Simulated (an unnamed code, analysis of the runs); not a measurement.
# Conductance against length: (CH2)2 chain with nitrile ends, between Ag (111) faces with adatoms, and longer members, part 3 of 5

Wanted: G and thermopower along the series, and a fit against length.

unnamed code; DFT PBE, plane waves, PAW; relaxation of a junction, electrodes held but for their tips (the session's first sound run).

So far, conductance of the junction (G₀): step 3 (the open system, 57 atoms, molecule alkane C2, nitrile …) 0.00135.

### Step 5. Relaxing the junction, 63 atoms, molecule alkane C4, nitrile ends, units 4

This step: DFT PBE, plane waves, PAW; relaxation of a junction, electrodes held but for their tips (unnamed code).

System of this step: (CH2)4 chain with nitrile ends, between Ag (111) faces with adatoms. The cell holds 63 atoms: 47 Ag, 2 N, 6 C and 8 H. Its edges and angles: a = 8.803 Å, b = 8.803 Å, c = 26.860 Å, α = 90.0°, β = 90.0°, γ = 60.0°. Electrodes: Ag (111) 3x3 face with an adatom; the apex atoms were set 12.819 Å apart; the free molecule is N#CCCCCC#N. Regions: lower lead, 28 atoms (28 Ag); bridge, 16 atoms (2 N, 6 C and 8 H); upper lead, 19 atoms (19 Ag). The structure is stacked along c, and the current runs across the ab planes.

The bridge and the electrodes' tips relax, while 45 atoms stay at the lead's spacing, so that the ends still repeat as a lead.

input.yaml

```yaml
crystal:
  lattice:
    - [8.8034794258, 0.0, 0.0]
    - [4.4017397129, 7.6240368244, 0.0]
    - [0.0, 0.0, 26.8598834133]
  atoms:
    - { symbol: Ag, position: [0.833333333, 0.833333333, 0.0] }
    - { symbol: Ag, position: [0.833333333, 0.166666667, 0.0] }
    - { symbol: Ag, position: [0.833333333, 0.5, 0.0] }
    - { symbol: Ag, position: [0.166666667, 0.833333333, 0.0] }
    - { symbol: Ag, position: [0.166666667, 0.166666667, 0.0] }
    - { symbol: Ag, position: [0.166666667, 0.5, 0.0] }
    - { symbol: Ag, position: [0.5, 0.833333333, 0.0] }
    - { symbol: Ag, position: [0.5, 0.166666667, 0.0] }
    - { symbol: Ag, position: [0.5, 0.5, 0.0] }
    - { symbol: Ag, position: [0.944444444, 0.944444444, 0.089203798] }
    - { symbol: Ag, position: [0.944444444, 0.277777778, 0.089203798] }
    - { symbol: Ag, position: [0.944444444, 0.611111111, 0.089203798] }
    - { symbol: Ag, position: [0.277777778, 0.944444444, 0.089203798] }
    - { symbol: Ag, position: [0.277777778, 0.277777778, 0.089203798] }
    - { symbol: Ag, position: [0.277777778, 0.611111111, 0.089203798] }
    - { symbol: Ag, position: [0.611111111, 0.944444444, 0.089203798] }
    - { symbol: Ag, position: [0.611111111, 0.277777778, 0.089203798] }
    - { symbol: Ag, position: [0.611111111, 0.611111111, 0.089203798] }
    - { symbol: Ag, position: [0.055555556, 0.055555556, 0.178407596] }
    - { symbol: Ag, position: [0.055555556, 0.388888889, 0.178407596] }
    - { symbol: Ag, position: [0.055555556, 0.722222222, 0.178407596] }
    - { symbol: Ag, position: [0.388888889, 0.055555556, 0.178407596] }
    - { symbol: Ag, position: [0.388888889, 0.388888889, 0.178407596] }
    - { symbol: Ag, position: [0.388888889, 0.722222222, 0.178407596] }
    - { symbol: Ag, position: [0.722222222, 0.055555556, 0.178407596] }
    - { symbol: Ag, position: [0.722222222, 0.388888889, 0.178407596] }
    - { symbol: Ag, position: [0.722222222, 0.722222222, 0.178407596] }
    - { symbol: Ag, position: [0.5, 0.5, 0.261367128] }
    - { symbol: "N", position: [0.440458578, 0.50000007, 0.345171487] }
    - { symbol: C, position: [0.410572859, 0.500000105, 0.387235539] }
    - { symbol: C, position: [0.373768853, 0.500000213, 0.440575204] }
    - { symbol: C, position: [0.518347604, 0.500000345, 0.472161532] }
    - { symbol: C, position: [0.481652237, 0.500000002, 0.527838461] }
    - { symbol: C, position: [0.626230982, 0.500000133, 0.559424792] }
    - { symbol: C, position: [0.589427073, 0.500000076, 0.612764461] }
    - { symbol: "N", position: [0.559541376, 0.50000005, 0.654828514] }
    - { symbol: H, position: [0.362773227, 0.384336894, 0.449435043] }
    - { symbol: H, position: [0.247109832, 0.615663525, 0.449434991] }
    - { symbol: H, position: [0.645169428, 0.384506747, 0.463059889] }
    - { symbol: H, position: [0.529675304, 0.615494306, 0.463059983] }
    - { symbol: H, position: [0.470324554, 0.384506031, 0.536940006] }
    - { symbol: H, position: [0.354830391, 0.615493568, 0.536940095] }
    - { symbol: H, position: [0.637226548, 0.615663509, 0.550564974] }
    - { symbol: H, position: [0.752890009, 0.384336863, 0.550564984] }
    - { symbol: Ag, position: [0.5, 0.5, 0.738632872] }
    - { symbol: Ag, position: [0.277777778, 0.277777778, 0.821592404] }
    - { symbol: Ag, position: [0.277777778, 0.611111111, 0.821592404] }
    - { symbol: Ag, position: [0.277777778, 0.944444444, 0.821592404] }
    - { symbol: Ag, position: [0.611111111, 0.277777778, 0.821592404] }
    - { symbol: Ag, position: [0.611111111, 0.611111111, 0.821592404] }
    - { symbol: Ag, position: [0.611111111, 0.944444444, 0.821592404] }
    - { symbol: Ag, position: [0.944444444, 0.277777778, 0.821592404] }
    - { symbol: Ag, position: [0.944444444, 0.611111111, 0.821592404] }
    - { symbol: Ag, position: [0.944444444, 0.944444444, 0.821592404] }
    - { symbol: Ag, position: [0.388888889, 0.388888889, 0.910796202] }
    - { symbol: Ag, position: [0.388888889, 0.722222222, 0.910796202] }
    - { symbol: Ag, position: [0.388888889, 0.055555556, 0.910796202] }
    - { symbol: Ag, position: [0.722222222, 0.388888889, 0.910796202] }
    - { symbol: Ag, position: [0.722222222, 0.722222222, 0.910796202] }
    - { symbol: Ag, position: [0.722222222, 0.055555556, 0.910796202] }
    - { symbol: Ag, position: [0.055555556, 0.388888889, 0.910796202] }
    - { symbol: Ag, position: [0.055555556, 0.722222222, 0.910796202] }
    - { symbol: Ag, position: [0.055555556, 0.055555556, 0.910796202] }
kpoints:
  mp_grid: { grid: [2, 2, 1] }
scf:
  occupations: { method: fermi_dirac, width: 0.1 }
hamiltonian:
  xc: pbe
relax:
  constraints:
    - { sites: [0, 1, 2, 3, 4, 5, 6, 7, 8, 9, 10, 11, 12, 13, 14, 15, 16, 17, 18, 19, 20, 21, 22, 23, 24, 25, 26, 45, 46, 47, 48, 49, 50, 51, 52, 53, 54, 55, 56, 57, 58, 59, 60, 61, 62] }
  f_tol: 0.05
  max_steps: 35
```

On the command line:

```
$ dft run input.yaml --threads 16 --pin off --max-ram 61440MiB --backend cuda --events-out ev --progress --plain --runs-dir out --max-vram 78GiB
```

Numbers of over 12 decimals in the logs are rounded to 6 here.

Log:

```text
[...]
SCF 1 converged in 9 iterations: F = -359147.996360 eV  dr2 = 6.00e-5
[...]
SCF 2 converged in 6 iterations: F = -359148.030398 eV  dr2 = 5.11e-6
[...]
SCF 3 converged in 9 iterations: F = -359148.045265 eV  dr2 = 3.04e-8
[...]
SCF 4 converged in 9 iterations: F = -359148.059807 eV  dr2 = 8.84e-8
[...]
SCF 5 converged in 7 iterations: F = -359148.067206 eV  dr2 = 1.39e-6
[...]
- { symbol: H, position: [0.658965, 0.384337, 0.466608] }
    - { symbol: H, position: [0.543292, 0.615665, 0.466606] }
    - { symbol: H, position: [0.456708, 0.384335, 0.533394] }
    - { symbol: H, position: [0.341035, 0.615663, 0.533392] }
    - { symbol: H, position: [0.617067, 0.615950, 0.559320] }
    - { symbol: H, position: [0.733010, 0.384076, 0.559324] }
[...]
- { symbol: Ag, position: [0.722222, 0.055556, 0.910796] }
    - { symbol: Ag, position: [0.055556, 0.388889, 0.910796] }
    - { symbol: Ag, position: [0.055556, 0.722222, 0.910796] }
    - { symbol: Ag, position: [0.055556, 0.055556, 0.910796] }
[key lines of the parts left out:]
SCF converged after 6 iterations
```

Run time: 12 s. Hardware: 1 × NVIDIA GB200 with 16 threads of Arm Neoverse V2, shared host; peak memory 1.7 GiB.

The steps of the relaxation:

```csv
step,energy less that of the first step (eV),largest force component (eV/Å)
1,0.0000,0.4260
2,-0.0340,0.1640
3,-0.0489,0.0819
4,-0.0634,0.1455
5,-0.0708,0.1613
6,-0.0728,0.0563
7,-0.0729,0.0083
```

The atoms that moved most (Å):

```
atom      dx      dy      dz  length
 N36  -0.507   0.000   0.040   0.508
 N29   0.507   0.000  -0.040   0.508
 C35  -0.364   0.000   0.081   0.373
 C30   0.364   0.000  -0.081   0.373
 H44  -0.176  -0.002   0.235   0.294
 H38   0.176   0.002  -0.235   0.294
 H37   0.176  -0.002  -0.235   0.294
 H43  -0.176   0.002   0.235   0.294
```

The largest force component on a free atom ends at 0.008 eV/Å, under the limit of 0.05. The apex atoms end 12.89 Å apart, and their nearest bridge atoms lie at 2.25 Å (Ag–N) and 2.25 Å (Ag–N).

### Step 6. Transmission between the leads, 63 atoms, molecule alkane C4, nitrile ends, units 4

This step: DFT PBE, plane waves, PAW; transmission of a junction between electrodes (unnamed code).

The transmission is computed for this geometry in the same way.

Changes to input.yaml since step 5:

```diff
@@ -33,20 +33,20 @@
     - { symbol: Ag, position: [0.722222222, 0.722222222, 0.178407596] }
-    - { symbol: Ag, position: [0.5, 0.5, 0.261367128] }
-    - { symbol: "N", position: [0.440458578, 0.50000007, 0.345171487] }
-    - { symbol: C, position: [0.410572859, 0.500000105, 0.387235539] }
-    - { symbol: C, position: [0.373768853, 0.500000213, 0.440575204] }
-    - { symbol: C, position: [0.518347604, 0.500000345, 0.472161532] }
-    - { symbol: C, position: [0.481652237, 0.500000002, 0.527838461] }
-    - { symbol: C, position: [0.626230982, 0.500000133, 0.559424792] }
-    - { symbol: C, position: [0.589427073, 0.500000076, 0.612764461] }
-    - { symbol: "N", position: [0.559541376, 0.50000005, 0.654828514] }
-    - { symbol: H, position: [0.362773227, 0.384336894, 0.449435043] }
-    - { symbol: H, position: [0.247109832, 0.615663525, 0.449434991] }
-    - { symbol: H, position: [0.645169428, 0.384506747, 0.463059889] }
-    - { symbol: H, position: [0.529675304, 0.615494306, 0.463059983] }
-    - { symbol: H, position: [0.470324554, 0.384506031, 0.536940006] }
-    - { symbol: H, position: [0.354830391, 0.615493568, 0.536940095] }
-    - { symbol: H, position: [0.637226548, 0.615663509, 0.550564974] }
-    - { symbol: H, position: [0.752890009, 0.384336863, 0.550564984] }
-    - { symbol: Ag, position: [0.5, 0.5, 0.738632872] }
+    - { symbol: Ag, position: [0.5012201807, 0.5000571588, 0.2600764111] }
+    - { symbol: "N", position: [0.4980128194, 0.4999663975, 0.3436947029] }
+    - { symbol: C, position: [0.4519480843, 0.4999787073, 0.3842048161] }
+    - { symbol: C, position: [0.3978399511, 0.4999877832, 0.4353485896] }
+    - { symbol: C, position: [0.5292149784, 0.4999983852, 0.4732432708] }
+    - { symbol: C, position: [0.4707850216, 0.5000016148, 0.5267567292] }
+    - { symbol: C, position: [0.6021600489, 0.5000122168, 0.5646514104] }
+    - { symbol: C, position: [0.5480519157, 0.5000212927, 0.6157951839] }
+    - { symbol: "N", position: [0.5019871806, 0.5000336025, 0.6563052971] }
+    - { symbol: H, position: [0.3829325606, 0.3840496881, 0.4406801455] }
+    - { symbol: H, position: [0.2669904614, 0.6159241325, 0.4406764118] }
+    - { symbol: H, position: [0.6589651651, 0.3843371625, 0.4666082347] }
+    - { symbol: H, position: [0.543292199, 0.615665146, 0.4666056324] }
+    - { symbol: H, position: [0.456707801, 0.384334854, 0.5333943676] }
+    - { symbol: H, position: [0.3410348349, 0.6156628375, 0.5333917653] }
+    - { symbol: H, position: [0.6170674394, 0.6159503119, 0.5593198545] }
+    - { symbol: H, position: [0.7330095386, 0.3840758675, 0.5593235882] }
+    - { symbol: Ag, position: [0.4987798193, 0.4999428412, 0.7399235889] }
     - { symbol: Ag, position: [0.277777778, 0.277777778, 0.821592404] }
@@ -70,3 +70,3 @@
 kpoints:
-  mp_grid: { grid: [2, 2, 1] }
+  mp_grid: { grid: [4, 4, 1] }
 scf:
@@ -75,6 +75,7 @@
   xc: pbe
-relax:
-  constraints:
-    - { sites: [0, 1, 2, 3, 4, 5, 6, 7, 8, 9, 10, 11, 12, 13, 14, 15, 16, 17, 18, 19, 20, 21, 22, 23, 24, 25, 26, 45, 46, 47, 48, 49, 50, 51, 52, 53, 54, 55, 56, 57, 58, 59, 60, 61, 62] }
-  f_tol: 0.05
-  max_steps: 35
+output:
+  transmission: { leads: [[54, 8]], e_range: [-0.7, 0.7], de: 0.035, kmesh: [4, 4] }
+  dos: { projected: true, e_range: [-5, 4] }
+  write_potential: true
+  write_density: true
+  volumetric_format: npy
```

Log:

```text
[...]
Crystal: 63 atoms, lattice volume = 1802.783 Å³
Basis set: ecut = 420 eV, 35267 PW (Γ)
Bands: 561, of which v1, the nominal top of the filled ones, is band 468 counted from 1 (467 counted from 0)
Symmetry: 2 space group operations
[...]
k-points: 10 of 16
[...]
transmission: 340 of 340 steps passed
[...]
SCF converged after 14 iterations
[...]
--- Transmission ---
  basis      : 583 plane waves across, 34 finite elements along
  points     : 10, standing for a mesh of 4 x 4
  on the GPU : 10 of these points
[...]
filled         : 31.8 meV under the level at which it is neutral
    channels       : 7.687500e0 a spin
[...]
junction   : crystal 0 to crystal 0, 0.50 to 24.96 Å
    transmission   : 1.050053e-4 a spin
[...]
resistance     : 7.7459e1 Ω µm² beyond half of each lead's own
```

Elapsed: 2.9 min, on 1 × NVIDIA GB200 with 16 threads; peak memory 16 GiB; 24 min of CPU time.

The conductance is 1.1e-4 G₀. The conductance is 0.083 times that of the last run that gave one. The lead's Hamiltonian steps by 69.7 meV, which the program calls too much for a lead. The largest term of the program's error estimate is 583 %, from band edges of the leads and from resonances.

### Step 7. Conductance and thermopower from T(E), 63 atoms

This step: Landauer integrals over the computed T(E), interpolated linearly between its energies (analysis of the runs above).

The thermopower is -47.8 μV/K. The Lorenz ratio is 1.12, where the Wiedemann-Franz law gives 1. These values rest on a semilocal level alignment and on the mesh across the current. Moving the level by up to 0.1 eV either way gives -61 to -33 μV/K.

### Step 8. Relaxation of the scattering region, 69 atoms, molecule alkane C6, nitrile ends, units 6

This step: DFT PBE, plane waves, PAW; relaxation of a junction, electrodes held but for their tips (unnamed code).

System of this step: (CH2)6 chain with nitrile ends, between Ag (111) faces with adatoms. The cell holds 69 atoms: 47 Ag, 2 N, 8 C and 12 H. Its edges and angles: a = 8.803 Å, b = 8.803 Å, c = 29.242 Å, α = 90.0°, β = 90.0°, γ = 60.0°. Electrodes: Ag (111) 3x3 face with an adatom; the apex atoms were set 15.201 Å apart; the free molecule is N#CCCCCCCC#N. Regions: lower lead, 28 atoms (28 Ag); bridge, 22 atoms (2 N, 8 C and 12 H); upper lead, 19 atoms (19 Ag). The structure is stacked along c, and the current runs across the ab planes.

The bridge and the electrodes' tips relax, while 45 atoms stay at the lead's spacing, so that the ends still repeat as a lead.

input.yaml

```yaml
crystal:
  lattice:
    - [8.8034794258, 0.0, 0.0]
    - [4.4017397129, 7.6240368244, 0.0]
    - [0.0, 0.0, 29.2416782426]
  atoms:
    - { symbol: Ag, position: [0.833333333, 0.833333333, 0.0] }
    - { symbol: Ag, position: [0.833333333, 0.166666667, 0.0] }
    - { symbol: Ag, position: [0.833333333, 0.5, 0.0] }
    - { symbol: Ag, position: [0.166666667, 0.833333333, 0.0] }
    - { symbol: Ag, position: [0.166666667, 0.166666667, 0.0] }
    - { symbol: Ag, position: [0.166666667, 0.5, 0.0] }
    - { symbol: Ag, position: [0.5, 0.833333333, 0.0] }
    - { symbol: Ag, position: [0.5, 0.166666667, 0.0] }
    - { symbol: Ag, position: [0.5, 0.5, 0.0] }
    - { symbol: Ag, position: [0.944444444, 0.944444444, 0.081937965] }
    - { symbol: Ag, position: [0.944444444, 0.277777778, 0.081937965] }
    - { symbol: Ag, position: [0.944444444, 0.611111111, 0.081937965] }
    - { symbol: Ag, position: [0.277777778, 0.944444444, 0.081937965] }
    - { symbol: Ag, position: [0.277777778, 0.277777778, 0.081937965] }
    - { symbol: Ag, position: [0.277777778, 0.611111111, 0.081937965] }
    - { symbol: Ag, position: [0.611111111, 0.944444444, 0.081937965] }
    - { symbol: Ag, position: [0.611111111, 0.277777778, 0.081937965] }
    - { symbol: Ag, position: [0.611111111, 0.611111111, 0.081937965] }
    - { symbol: Ag, position: [0.055555556, 0.055555556, 0.163875931] }
    - { symbol: Ag, position: [0.055555556, 0.388888889, 0.163875931] }
    - { symbol: Ag, position: [0.055555556, 0.722222222, 0.163875931] }
    - { symbol: Ag, position: [0.388888889, 0.055555556, 0.163875931] }
    - { symbol: Ag, position: [0.388888889, 0.388888889, 0.163875931] }
    - { symbol: Ag, position: [0.388888889, 0.722222222, 0.163875931] }
    - { symbol: Ag, position: [0.722222222, 0.055555556, 0.163875931] }
    - { symbol: Ag, position: [0.722222222, 0.388888889, 0.163875931] }
    - { symbol: Ag, position: [0.722222222, 0.722222222, 0.163875931] }
    - { symbol: Ag, position: [0.5, 0.5, 0.240078238] }
    - { symbol: "N", position: [0.425368242, 0.500000038, 0.315855201] }
    - { symbol: C, position: [0.387902878, 0.500000057, 0.35389546] }
    - { symbol: C, position: [0.340778079, 0.499999991, 0.402082407] }
    - { symbol: C, position: [0.478714671, 0.500000749, 0.433843881] }
    - { symbol: C, position: [0.430891713, 0.500001078, 0.484139155] }
    - { symbol: C, position: [0.569105481, 0.500001074, 0.515860734] }
    - { symbol: C, position: [0.521282231, 0.500002313, 0.566156025] }
    - { symbol: C, position: [0.659220459, 0.500000033, 0.597917454] }
    - { symbol: C, position: [0.612095836, 0.500000107, 0.646104431] }
    - { symbol: "N", position: [0.574630901, 0.500000071, 0.684144728] }
    - { symbol: H, position: [0.212497975, 0.615649732, 0.408861925] }
    - { symbol: H, position: [0.328149136, 0.384349447, 0.408861949] }
    - { symbol: H, position: [0.491721314, 0.615487822, 0.426860257] }
    - { symbol: H, position: [0.607208702, 0.384513947, 0.426860394] }
    - { symbol: H, position: [0.30280583, 0.615767256, 0.491149077] }
    - { symbol: H, position: [0.418571759, 0.384235073, 0.491149158] }
    - { symbol: H, position: [0.697191178, 0.384234512, 0.508850876] }
    - { symbol: H, position: [0.581426013, 0.615766655, 0.508850599] }
    - { symbol: H, position: [0.508272954, 0.384516815, 0.573139664] }
    - { symbol: H, position: [0.392789374, 0.615490678, 0.573139543] }
    - { symbol: H, position: [0.671851814, 0.615649227, 0.591137997] }
    - { symbol: H, position: [0.787499478, 0.384348951, 0.591137816] }
    - { symbol: Ag, position: [0.5, 0.5, 0.759921762] }
    - { symbol: Ag, position: [0.277777778, 0.277777778, 0.836124069] }
    - { symbol: Ag, position: [0.277777778, 0.611111111, 0.836124069] }
    - { symbol: Ag, position: [0.277777778, 0.944444444, 0.836124069] }
    - { symbol: Ag, position: [0.611111111, 0.277777778, 0.836124069] }
    - { symbol: Ag, position: [0.611111111, 0.611111111, 0.836124069] }
    - { symbol: Ag, position: [0.611111111, 0.944444444, 0.836124069] }
    - { symbol: Ag, position: [0.944444444, 0.277777778, 0.836124069] }
    - { symbol: Ag, position: [0.944444444, 0.611111111, 0.836124069] }
    - { symbol: Ag, position: [0.944444444, 0.944444444, 0.836124069] }
    - { symbol: Ag, position: [0.388888889, 0.388888889, 0.918062035] }
    - { symbol: Ag, position: [0.388888889, 0.722222222, 0.918062035] }
    - { symbol: Ag, position: [0.388888889, 0.055555556, 0.918062035] }
    - { symbol: Ag, position: [0.722222222, 0.388888889, 0.918062035] }
    - { symbol: Ag, position: [0.722222222, 0.722222222, 0.918062035] }
    - { symbol: Ag, position: [0.722222222, 0.055555556, 0.918062035] }
    - { symbol: Ag, position: [0.055555556, 0.388888889, 0.918062035] }
    - { symbol: Ag, position: [0.055555556, 0.722222222, 0.918062035] }
    - { symbol: Ag, position: [0.055555556, 0.055555556, 0.918062035] }
kpoints:
  mp_grid: { grid: [2, 2, 1] }
scf:
  occupations: { method: fermi_dirac, width: 0.1 }
hamiltonian:
  xc: pbe
relax:
  constraints:
    - { sites: [0, 1, 2, 3, 4, 5, 6, 7, 8, 9, 10, 11, 12, 13, 14, 15, 16, 17, 18, 19, 20, 21, 22, 23, 24, 25, 26, 51, 52, 53, 54, 55, 56, 57, 58, 59, 60, 61, 62, 63, 64, 65, 66, 67, 68] }
  f_tol: 0.05
  max_steps: 35
```

Log:

```text
[...]
SCF 1 converged in 11 iterations: F = -359714.430413 eV  dr2 = 2.74e-6
[...]
SCF 2 converged in 6 iterations: F = -359714.475997 eV  dr2 = 1.05e-5
[...]
SCF 3 converged in 9 iterations: F = -359714.493374 eV  dr2 = 2.38e-8
[...]
SCF 4 converged in 10 iterations: F = -359714.512632 eV  dr2 = 1.16e-8
[...]
SCF 5 converged in 6 iterations: F = -359714.522078 eV  dr2 = 9.05e-6
[...]
- { symbol: H, position: [0.694176, 0.384349, 0.512911] }
    - { symbol: H, position: [0.578584, 0.615590, 0.512921] }
    - { symbol: H, position: [0.486081, 0.384414, 0.572179] }
    - { symbol: H, position: [0.370549, 0.615515, 0.572186] }
    - { symbol: H, position: [0.643653, 0.615894, 0.598977] }
    - { symbol: H, position: [0.759598, 0.383938, 0.598975] }
[...]
- { symbol: Ag, position: [0.722222, 0.055556, 0.918062035] }
    - { symbol: Ag, position: [0.055556, 0.388889, 0.918062035] }
    - { symbol: Ag, position: [0.055556, 0.722222, 0.918062035] }
    - { symbol: Ag, position: [0.055556, 0.055556, 0.918062035] }
[key lines of the parts left out:]
SCF converged after 7 iterations
```

Wall time 11 s (1 × NVIDIA GB200 with 16 threads); peak memory 1.8 GiB.

Relaxation path:

```
step  energy less that of the first step (eV)  largest force component (eV/Å)
   1                                   0.0000                          0.4913
   2                                  -0.0456                          0.1654
   3                                  -0.0630                          0.1199
   4                                  -0.0822                          0.1382
   5                                  -0.0917                          0.1617
   6                                  -0.0956                          0.0661
   7                                  -0.0958                          0.0150
```

The atoms that moved most (Å):

| atom | dx | dy | dz | length |
| --- | --- | --- | --- | --- |
| N29 | 0.547 | 0.000 | -0.031 | 0.548 |
| N38 | -0.547 | 0.000 | 0.031 | 0.548 |
| C30 | 0.400 | 0.000 | -0.085 | 0.409 |
| C37 | -0.400 | 0.000 | 0.085 | 0.409 |
| H39 | 0.247 | 0.003 | -0.229 | 0.337 |
| H50 | -0.247 | -0.003 | 0.229 | 0.337 |
| H49 | -0.247 | 0.002 | 0.229 | 0.337 |
| H40 | 0.247 | -0.002 | -0.229 | 0.337 |

The largest force component on a free atom ends at 0.015 eV/Å, under the limit of 0.05. The apex atoms end 15.29 Å apart, and their nearest bridge atoms lie at 2.23 Å (Ag–N) and 2.23 Å (Ag–N).

(Part 3 of 5 ends here.)

[Logs are printed without paths, hosts, clocks, repeated set-up lines and the standing remarks that a program may print on its own settings, such as how far it seeks lower states.]

[Hosts, paths, dates, database ids (printed as entryN), source tags and the programs' standing remarks are cut or masked in the printed files.]
